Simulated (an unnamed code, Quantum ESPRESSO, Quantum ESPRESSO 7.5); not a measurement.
## The work function of Sr(111), 5 layers, one monolayer of Na on fcc sites, level by level

Aim: the work function of each face of Sr(111), 5 layers, one monolayer of Na on fcc sites, and how it moves with functional, pseudopotentials and boundary condition.

Method: plane-wave DFT, PBE, GBRV ultrasoft pseudopotentials (geometry and cross-check by the unnamed code with PAW datasets; geometry under PBE), in Quantum ESPRESSO 7.5.

**1. The structure**

The cell holds 6 atoms: 5 Sr and 1 Na. Its edges and angles: a = 4.299 Å, b = 4.299 Å, c = 33.041 Å, α = 90.0°, β = 90.0°, γ = 60.0°. It derives from Sr. Vacuum lies along c.

**2. Relaxation with the unnamed code**

The geometry comes first, from a plane-wave PAW code, so that the later runs on this slab share one structure.

Contents of input.yaml:

```yaml
crystal:
  lattice:
    - [4.2992092296, 0.0, 0.0]
    - [2.1496046148, 3.723224409, 0.0]
    - [0.0, 0.0, 33.0411585467]
  atoms:
    - { symbol: Sr, position: [0.6666666667, 0.6666666667, 0.2512018454] }
    - { symbol: Sr, position: [0.0, 0.0, 0.3574417531] }
    - { symbol: Sr, position: [0.3333333333, 0.3333333333, 0.4636816609] }
    - { symbol: Sr, position: [0.6666666667, 0.6666666667, 0.5699215687] }
    - { symbol: Sr, position: [0.0, 0.0, 0.6761614765] }
    - { symbol: Na, position: [0.3333333333, 0.3333333333, 0.7554948205] }
kpoints:
  mp_grid: { grid: [6, 6, 1] }
hamiltonian:
  xc: pbe
scf:
  occupations: { method: fermi_dirac, width: 0.1 }
  convergence: { dr2_threshold: 1.0e-08 }
efield:
  axis: 3
  dipole_correction: true
  ramp_position: 0.97
  ramp_width: 0.04
relax:
  f_tol: 0.01
  constraints: [{ sites: [0, 1, 2] }]
output:
  write_potential: true
  write_density: true
  volumetric_format: npy
```

The run is started by

```sh
dft run input.yaml --threads 4 --pin off --max-ram 8192MiB --backend cpu --events-out ev --progress --plain --runs-dir out
```

Numbers of over 12 decimals in the logs are rounded to 6 here.

The log of the run:

```text
Engine: dft, aarch64-unknown-linux-gnu
Pseudopotentials: kind: paw
Pseudopotential: Sr, paw, valence charge 10, recommended cutoff 420 eV (normal), Sr.paw
Pseudopotential: Na, paw, valence charge 9, recommended cutoff 420 eV (normal), Na.paw
Functional definition: PBE
  parameter kappa = 0.804
  parameter beta = 0.066725
  exchange = pbe_x(kappa = kappa, mu = beta*pi^2/3)
  correlation = pbe_c(beta = beta)
Crystal: 6 atoms, lattice volume = 528.887 Å³
Basis set: ecut = 420 eV, 10281 PW (Γ), exchange–correlation on 60×60×450 points (8 copies of the dense FFT grid, shifted against one another)
Bands: 36, of which v1, the nominal top of the filled ones, is band 30 counted from 1 (29 counted from 0)
Symmetry: 6 space group operations
Space group: P3m1 (ITA 156), of the structure as read, at distance tolerance 8.1e-5 Å
k-points: 7 of 36 (time reversal used)
Non-local potential: Sr, projectors of the file, l = 0: 3, l = 1: 2, l = 2: 2
Non-local potential: Na, projectors of the file, l = 0: 3, l = 1: 2, l = 2: 1
PAW form: soft (Blöchl's): semilocal exchange-correlation on the pseudo side does not see the compensation charge
PAW one-centre angular grid: Sr, 110 points (default); XC on 64 Gauss nodes
PAW one-centre angular grid: Na, 110 points (default); XC on 64 Gauss nodes
Initial density: superposition of atomic densities (neutral atoms: chi_scale 0, normalization atom), corrected by the library's trained network
Initial wavefunctions: pseudopotential atomic-orbital guess
Functional: x = pbe(κ = 0.804, μ = 0.219515), c = pbe(β = 0.066725)
SCF iter   1: F=—  HF=-19206.975462 eV  |F-HF|=—  |Δ(HF+E_count)|=         —  Δρ=2.29e-3  dr2=2.51e0  ethr=1.77e-3  p=-0.004 e·Å  D=-1.51e-3 V/Å  ΔV_dip=0.05 eV  dr2_dipole=1.09e0  V_vac-E_F(+/−)=2.60/2.54 eV  ⟨swp⟩=13.7  Hψ=3535  notcnv=0
efield: sawtooth ramp at fractional position 0.9700 (set: `efield.ramp_position`, or a place that a band, a saddle search or an elastic batch's reference lends), width 0.0400; the density the first Hamiltonian is built on has a dipole p = -0.004 e·Å; the dipole correction subtracts the counter field D = -1.51e-3 V/Å, which shifts the + side's vacuum level by +0.05 eV against the − side's; the planar-averaged density in the ramp window peaks in size at 2.0e-5 e/Å³
automatic band count: the SCF goes on with 42 bands, as 36 were too few: the levels above may hold too much charge
preconditioner: auto → LDOS  [metal: Δε(μ)=0.021 eV  Ē_g=2.380 eV  σ=0.100 eV  W_gap=0.05  n_scr=72 (ndim 8)  ℏωp=5.4 eV  f_vac=0.364  D(μ)=8.52/eV (n_scr^D=34)  β→1.0]
SCF iter   2: F=—  HF=-19206.930102 eV  |F-HF|=—  |Δ(HF+E_count)|=   4.54e-2  Δρ=6.31e-4  dr2=1.89e-2  ethr=1.77e-3  p=-0.008 e·Å  D=-2.90e-3 V/Å  ΔV_dip=0.10 eV  dr2_dipole=1.61e-2  V_vac-E_F(+/−)=2.78/2.68 eV  ⟨swp⟩=3.1  Hψ=408  notcnv=0
SCF iter   3: F=—  HF=-19206.930623 eV  |F-HF|=—  |Δ(HF+E_count)|=   5.20e-4  Δρ=3.80e-4  dr2=5.25e-3  ethr=3.21e-5  p=-0.002 e·Å  D=-8.17e-4 V/Å  ΔV_dip=0.03 eV  dr2_dipole=6.14e-6  V_vac-E_F(+/−)=2.73/2.70 eV  ⟨swp⟩=3.7  Hψ=466  notcnv=0
SCF iter   4: F=—  HF=-19206.930435 eV  |F-HF|=—  |Δ(HF+E_count)|=   1.88e-4  Δρ=1.19e-4  dr2=1.60e-4  ethr=8.91e-6  p=-0.002 e·Å  D=-7.39e-4 V/Å  ΔV_dip=0.02 eV  dr2_dipole=1.16e-6  V_vac-E_F(+/−)=2.73/2.71 eV  ⟨swp⟩=1.7  Hψ=395  notcnv=0
SCF iter   5: F=—  HF=-19206.930433 eV  |F-HF|=—  |Δ(HF+E_count)|=   1.13e-6  Δρ=6.29e-5  dr2=3.62e-5  ethr=2.71e-7  p=-0.001 e·Å  D=-4.94e-4 V/Å  ΔV_dip=0.02 eV  dr2_dipole=2.23e-10  V_vac-E_F(+/−)=2.73/2.71 eV  ⟨swp⟩=2.1  Hψ=498  notcnv=0
SCF iter   6: F=—  HF=-19206.930440 eV  |F-HF|=—  |Δ(HF+E_count)|=   6.78e-6  Δρ=9.01e-6  dr2=2.25e-6  ethr=6.13e-8  p=-0.001 e·Å  D=-4.04e-4 V/Å  ΔV_dip=0.01 eV  dr2_dipole=2.75e-7  V_vac-E_F(+/−)=2.73/2.71 eV  ⟨swp⟩=2.1  Hψ=473  notcnv=0
SCF iter   7: F=—  HF=-19206.929862 eV  |F-HF|=—  |Δ(HF+E_count)|=   5.78e-4  Δρ=5.57e-6  dr2=1.84e-7  ethr=3.82e-9  p=-0.001 e·Å  D=-4.08e-4 V/Å  ΔV_dip=0.01 eV  dr2_dipole=2.66e-8  V_vac-E_F(+/−)=2.73/2.71 eV  ⟨swp⟩=2.0  Hψ=522  notcnv=0
SCF iter   8: F=—  HF=-19206.929862 eV  |F-HF|=—  |Δ(HF+E_count)|=   4.06e-8  Δρ=1.03e-6  dr2=2.04e-8  ethr=3.11e-10  p=-0.001 e·Å  D=-4.08e-4 V/Å  ΔV_dip=0.01 eV  dr2_dipole=8.41e-9  V_vac-E_F(+/−)=2.73/2.71 eV  ⟨swp⟩=2.0  Hψ=505  notcnv=0
SCF iter   9: F=-19206.929862 eV  HF=-19206.929862 eV  |F-HF|=2.24e-9  |Δ(HF+E_count)|=   3.67e-9  Δρ=4.21e-7  dr2=3.16e-9  ethr=1.69e-11  p=-0.001 e·Å  D=-4.08e-4 V/Å  ΔV_dip=0.01 eV  dr2_dipole=3.68e-10  V_vac-E_F(+/−)=2.73/2.71 eV  ⟨swp⟩=9.9  Hψ=1941  notcnv=0
SCF 1 converged in 9 iterations: F = -19206.929862 eV  dr2 = 3.16e-9
  greatest PAW one-centre occupation: 0.999 electrons in one spin orbital (limit 2), on the Na atom at site 5 (counted from 0), in its partial waves of l = 0
relax step   1: F+E_penalty+E_count = -19206.92986238 eV  Δ(F+E_penalty+E_count) = +0.000e0 eV  max|allowed force component| = 4.632e-1 eV/Å  Δτ_max = 0.0000 Å  (9 SCF iters, accepted)
Bands: 42, of which v1, the nominal top of the filled ones, is band 30 counted from 1 (29 counted from 0)
Initial density: handed on by an earlier stage of this run
Initial wavefunctions: those handed on with the density
iter 1 solved again at ethr=6.57e-4 eV; its pass at ethr=3.10e-3 eV (dr2=3.87e-1 eV) is discarded
SCF iter   1: F=—  HF=-19206.999331 eV  |F-HF|=—  |Δ(HF+E_count)|=         —  Δρ=7.04e-4  dr2=1.30e-1  ethr=6.57e-4  p=-0.001 e·Å  D=-4.07e-4 V/Å  ΔV_dip=0.01 eV  dr2_dipole=7.22e-2  V_vac-E_F(+/−)=2.72/2.70 eV  ⟨swp⟩=1.6  Hψ=1099  notcnv=0
efield: sawtooth ramp at fractional position 0.9700 (set: `efield.ramp_position`, or a place that a band, a saddle search or an elastic batch's reference lends), width 0.0400; the density the first Hamiltonian is built on has a dipole p = -0.001 e·Å; the dipole correction subtracts the counter field D = -4.07e-4 V/Å, which shifts the + side's vacuum level by +0.01 eV against the − side's; the planar-averaged density in the ramp window peaks in size at 4.3e-6 e/Å³
eigensolver tolerance schedule: the retry pair's looser diagonalisation over-reported the residual by 1.98 of it (diagonalisation noise at 1.13 of the residual, at the tolerance the schedule requests for it); recorded, not acted on — ethr = c·dr2/N_el stays at c = 1.0e-1
preconditioner: auto → LDOS  [metal: Δε(μ)=0.014 eV  Ē_g=2.388 eV  σ=0.100 eV  W_gap=0.04  n_scr=72 (ndim 8)  ℏωp=5.4 eV  f_vac=0.361  D(μ)=8.49/eV (n_scr^D=34)  β→1.0]
[...]
SCF iter   4: F=—  HF=-19207.033344 eV  |F-HF|=—  |Δ(HF+E_count)|=   2.94e-5  Δρ=4.69e-5  dr2=1.80e-5  ethr=3.92e-7  p=0.007 e·Å  D=2.43e-3 V/Å  ΔV_dip=-0.08 eV  dr2_dipole=3.51e-7  V_vac-E_F(+/−)=2.63/2.71 eV  ⟨swp⟩=2.1  Hψ=511  notcnv=0
SCF iter   5: F=—  HF=-19207.033366 eV  |F-HF|=—  |Δ(HF+E_count)|=   2.21e-5  Δρ=2.20e-5  dr2=2.74e-6  ethr=3.05e-8  p=0.007 e·Å  D=2.49e-3 V/Å  ΔV_dip=-0.08 eV  dr2_dipole=1.14e-7  V_vac-E_F(+/−)=2.63/2.71 eV  ⟨swp⟩=2.0  Hψ=531  notcnv=0
SCF iter   6: F=—  HF=-19207.032788 eV  |F-HF|=—  |Δ(HF+E_count)|=   5.78e-4  Δρ=3.40e-6  dr2=1.65e-7  ethr=4.64e-9  p=0.007 e·Å  D=2.54e-3 V/Å  ΔV_dip=-0.08 eV  dr2_dipole=5.24e-9  V_vac-E_F(+/−)=2.63/2.71 eV  ⟨swp⟩=2.0  Hψ=495  notcnv=0
SCF iter   7: F=—  HF=-19207.032788 eV  |F-HF|=—  |Δ(HF+E_count)|=   3.37e-8  Δρ=2.23e-6  dr2=4.92e-8  ethr=2.79e-10  p=0.007 e·Å  D=2.56e-3 V/Å  ΔV_dip=-0.08 eV  dr2_dipole=6.05e-9  V_vac-E_F(+/−)=2.63/2.71 eV  ⟨swp⟩=2.4  Hψ=533  notcnv=0
SCF iter   8: F=-19207.032788 eV  HF=-19207.032788 eV  |F-HF|=1.24e-9  |Δ(HF+E_count)|=   1.07e-8  Δρ=3.94e-7  dr2=2.40e-9  ethr=1.69e-11  p=0.007 e·Å  D=2.56e-3 V/Å  ΔV_dip=-0.08 eV  dr2_dipole=4.66e-10  V_vac-E_F(+/−)=2.63/2.71 eV  ⟨swp⟩=8.6  Hψ=2030  notcnv=0
SCF 3 converged in 8 iterations: F = -19207.032788 eV  dr2 = 2.40e-9
relax step   3: F+E_penalty+E_count = -19207.03278818 eV  Δ(F+E_penalty+E_count) = -3.679e-2 eV  max|allowed force component| = 6.272e-2 eV/Å  Δτ_max = 0.1903 Å  (8 SCF iters, accepted)
[...]
relax step   4: F+E_penalty+E_count = -19207.03534623 eV  Δ(F+E_penalty+E_count) = -2.558e-3 eV  max|allowed force component| = 2.836e-2 eV/Å  Δτ_max = 0.1179 Å  (8 SCF iters, accepted)
SCF iter   1: F=—  HF=-19207.036329 eV  |F-HF|=—  |Δ(HF+E_count)|=         —  Δρ=2.11e-4  dr2=7.07e-3  ethr=1.33e-4  p=0.009 e·Å  D=2.97e-3 V/Å  ΔV_dip=-0.10 eV  dr2_dipole=1.86e-4  V_vac-E_F(+/−)=2.61/2.71 eV  ⟨swp⟩=3.0  Hψ=588  notcnv=0
efield: sawtooth ramp at fractional position 0.9700 (set: `efield.ramp_position`, or a place that a band, a saddle search or an elastic batch's reference lends), width 0.0400; the density the first Hamiltonian is built on has a dipole p = 0.009 e·Å; the dipole correction subtracts the counter field D = 2.97e-3 V/Å, which shifts the + side's vacuum level by -0.10 eV against the − side's; the planar-averaged density in the ramp window peaks in size at 7.3e-6 e/Å³
preconditioner: auto → LDOS  [metal: Δε(μ)=0.030 eV  Ē_g=2.377 eV  σ=0.100 eV  W_gap=0.07  n_scr=72 (ndim 8)  ℏωp=5.4 eV  f_vac=0.351  D(μ)=8.36/eV (n_scr^D=22)  β→1.0]
SCF iter   2: F=—  HF=-19207.036323 eV  |F-HF|=—  |Δ(HF+E_count)|=   6.04e-6  Δρ=5.82e-5  dr2=9.95e-4  ethr=1.20e-5  p=0.008 e·Å  D=2.76e-3 V/Å  ΔV_dip=-0.09 eV  dr2_dipole=6.47e-4  V_vac-E_F(+/−)=2.62/2.71 eV  ⟨swp⟩=1.9  Hψ=360  notcnv=0
SCF iter   3: F=—  HF=-19207.036339 eV  |F-HF|=—  |Δ(HF+E_count)|=   1.65e-5  Δρ=2.12e-5  dr2=1.91e-5  ethr=1.69e-6  p=0.008 e·Å  D=2.87e-3 V/Å  ΔV_dip=-0.09 eV  dr2_dipole=8.87e-6  V_vac-E_F(+/−)=2.62/2.71 eV  ⟨swp⟩=1.3  Hψ=296  notcnv=0
SCF iter   4: F=—  HF=-19207.036363 eV  |F-HF|=—  |Δ(HF+E_count)|=   2.32e-5  Δρ=1.31e-5  dr2=1.73e-6  ethr=3.24e-8  p=0.008 e·Å  D=2.91e-3 V/Å  ΔV_dip=-0.10 eV  dr2_dipole=1.14e-9  V_vac-E_F(+/−)=2.62/2.71 eV  ⟨swp⟩=2.6  Hψ=388  notcnv=0
SCF iter   5: F=—  HF=-19207.035786 eV  |F-HF|=—  |Δ(HF+E_count)|=   5.77e-4  Δρ=4.33e-6  dr2=5.50e-7  ethr=2.93e-9  p=0.009 e·Å  D=2.92e-3 V/Å  ΔV_dip=-0.10 eV  dr2_dipole=2.93e-7  V_vac-E_F(+/−)=2.62/2.71 eV  ⟨swp⟩=2.3  Hψ=468  notcnv=0
SCF iter   6: F=—  HF=-19207.035786 eV  |F-HF|=—  |Δ(HF+E_count)|=  9.24e-10  Δρ=1.34e-6  dr2=3.18e-8  ethr=9.32e-10  p=0.009 e·Å  D=2.93e-3 V/Å  ΔV_dip=-0.10 eV  dr2_dipole=5.78e-10  V_vac-E_F(+/−)=2.62/2.71 eV  ⟨swp⟩=1.1  Hψ=295  notcnv=0
SCF iter   7: F=-19207.035786 eV  HF=-19207.035786 eV  |F-HF|=2.82e-9  |Δ(HF+E_count)|=   2.06e-9  Δρ=3.81e-7  dr2=3.61e-9  ethr=1.69e-11  p=0.009 e·Å  D=2.93e-3 V/Å  ΔV_dip=-0.10 eV  dr2_dipole=2.70e-9  V_vac-E_F(+/−)=2.62/2.71 eV  ⟨swp⟩=10.4  Hψ=1928  notcnv=0
SCF 5 converged in 7 iterations: F = -19207.035786 eV  dr2 = 3.61e-9
relax step   5: F+E_penalty+E_count = -19207.03578556 eV  Δ(F+E_penalty+E_count) = -4.393e-4 eV  max|allowed force component| = 1.751e-3 eV/Å  Δτ_max = 0.0257 Å  (7 SCF iters, accepted)
NSCF: frozen V_eff on 7 k-points
the band table was solved once a step of the walk had ended and its energy, with any forces and stress, was formed, with the checks that follow a solve (1712 applications of the Hamiltonian). They found nothing against the state; the energy, forces and stress were not computed again (output.eigenvalues in the input reference)
WARN: The output density's exchange-correlation potential varies sharply where the density is thin. Do not read a vacuum level from v_tot or v_xc, or from such a field of the output density. On a cell that repeats whose density bears no net charge and no dipole along the vacuum's axis use v_es (v_loc + v_h of the components); under efield.dipole_correction with no amplitude use v_es + v_field, which holds any externa [...]
SCF converged after 7 iterations
Free energy (F): -19207.035786 eV
Harris-Foulkes:  -19207.035786 eV  (|F-HF|=2.82e-9)
Internal energy: -19206.767392 eV  (E = F + TS)
E sigma→0 (E₀):  -19206.901589 eV
Entropy (-TS):   -0.268393 eV (-44.732 meV/atom)
Fermi energy:    1.726860 eV
Dipole field:    D = 0.002886 V/Å  (p = 0.008434 e·Å, saw-weighted, corrected)
Work function:   Φ+ = 2.6176 eV   Φ− = 2.7130 eV
Levels:          The Fermi level and band energies are counted from a zero that moves with the ramp; work functions are not
--- Per-component energies (eV) ---
  E_band       = -1094.699028
  E_kinetic    = 1325.612649
  E_local      = -21663.372092  (includes V_loc(G=0)·N_el)
  E_nonlocal   = 1129.186296
  E_hartree    = 9600.627980
  E_xc         = -893.146088
  E_vxc        = -843.718063  (∫ρ·V_xc dr)
  E_paw        = -13736.745523  (= ΣΔE_a)
  E_vpaw       = -243.550650  (= ΣTr[D̂ρ^β])
  E_aug_tail   = -0.000034  (compensation charges beyond the density's cutoff)
  E_efield     = 0.000012  (sawtooth field / dipole correction)
  E_vefield    = -0.111282  (∫n·V_field dr)
  E_ewald      = 5031.069407
  E_smearing   = -0.268393  (= −TS)
  E_closure    = -0.000000  (closes the sum)
  Σ components = -19207.035786   (vs F -19207.035786, Δ=0.00e0)
--- Forces (eV/Å), atoms counted from 1 ---
  atom   1  Sr     0.00000000     0.00000000     0.07031945
  atom   2  Sr     0.00000000     0.00000000    -0.04274563
  atom   3  Sr    -0.00000000     0.00000000    -0.02945924
  atom   4  Sr     0.00000000    -0.00000000     0.00175117
  atom   5  Sr    -0.00000000    -0.00000000    -0.00042478
  atom   6  Na    -0.00000000     0.00000000     0.00056373
  max |Σ_I F_I| component: 4.71e-6 eV/Å
--- Band table (eV; the first three rows and the last of 7) ---
  k-point 0: bands = [... 26 lower, -1.0444, -0.4648, 0.1504, 0.7088, 1.8740, 2.2457, 2.5952, 2.9634, ... 8 higher]
  k-point 1: bands = [... 26 lower, -0.6883, -0.1256, 0.4789, 1.0389, 1.9214, 2.3263, 2.6667, 2.9704, ... 8 higher]
  k-point 2: bands = [... 26 lower, 0.2273, 0.7041, 1.2125, 1.7019, 2.0939, 2.2653, 2.3904, 2.4536, ... 8 higher]
  k-point 6: bands = [... 26 lower, 1.6000, 1.7257, 1.7520, 1.7767, 1.9070, 2.0541, 2.0861, 2.2963, ... 8 higher]
--- Relaxed structure (5 steps of the walk, 5 accepted, 0 SCFs on fresh bases) ---
  F+E_penalty+E_count = -19207.03578556 eV   max|allowed force component| = 1.751e-3 eV/Å
  atoms:
    - { symbol: Sr, position: [0.666667, 0.666667, 0.2512018454] }
    - { symbol: Sr, position: [0.0, 0.0, 0.357442] }
    - { symbol: Sr, position: [0.333333, 0.333333, 0.4636816609] }
    - { symbol: Sr, position: [0.666667, 0.666667, 0.568798] }
    - { symbol: Sr, position: [0, 0, 0.674354] }
    - { symbol: Na, position: [0.333333, 0.333333, 0.769181] }
```

It took 19 s on 4 threads of Arm Neoverse V2, shared host; peak memory 0.82 GiB; 70 s of CPU time.

Relaxation path:

```csv
step,energy less that of the first step (eV),largest force component (eV/Å)
1,0.0000,0.4632
2,-0.0661,0.2622
3,-0.1029,0.0627
4,-0.1055,0.0284
5,-0.1059,0.0018
```

Forces are held to the 6 operations that the run works with; a distortion that breaks them can't arise in this run.

The atoms that moved most (Å):

```csv
atom,dx,dy,dz,length
Na6,0.000,0.000,0.452,0.452
Sr5,0.000,0.000,-0.060,0.060
Sr4,0.000,0.000,-0.037,0.037
```

The relaxed structure:

```cif
data_structure
_symmetry_space_group_name_H-M 'P 1'
_symmetry_Int_Tables_number 1
_cell_length_a 4.2992
_cell_length_b 4.2992
_cell_length_c 33.0412
_cell_angle_alpha 90.000
_cell_angle_beta 90.000
_cell_angle_gamma 60.000
_cell_volume 528.89
loop_
_atom_site_label
_atom_site_type_symbol
_atom_site_fract_x
_atom_site_fract_y
_atom_site_fract_z
_atom_site_occupancy
Sr1 Sr 0.66667 0.66667 0.25120 1
Sr2 Sr 0.00000 0.00000 0.35744 1
Sr3 Sr 0.33333 0.33333 0.46368 1
Sr4 Sr 0.66667 0.66667 0.56880 1
Sr5 Sr 0.00000 0.00000 0.67435 1
Na6 Na 0.33333 0.33333 0.76918 1
```

The relaxation lowers the energy by 18 meV an atom. Held were the atoms numbered 1, 2 and 3; the forces quoted are those on the free ones.

Numbers from this step:

- free energy: -19207.0358 eV
- energy at zero smearing: -19206.9016 eV
- smearing term TS: 0.2684 eV
- Fermi energy: 1.727 eV
- symmetry operations: 6
- work function of the upper face: 2.618 eV
- work function of the lower face: 2.713 eV
- dipole along the normal: 0.008434 e·Å

[end of part 1 of 5]

[Logs are printed without paths, hosts, clocks, repeated set-up lines and the standing remarks that a program may print on its own settings, such as how far it seeks lower states.]

[Hosts, paths, dates, database ids (printed as entryN), source tags and the programs' standing remarks are cut or masked in the printed files.]

[Maps of the electrostatic potential energy from the unnamed code leave out the sawtooth potential of an applied field or a dipole correction, so their vacuum need not be flat; planar profiles and work functions include it.]
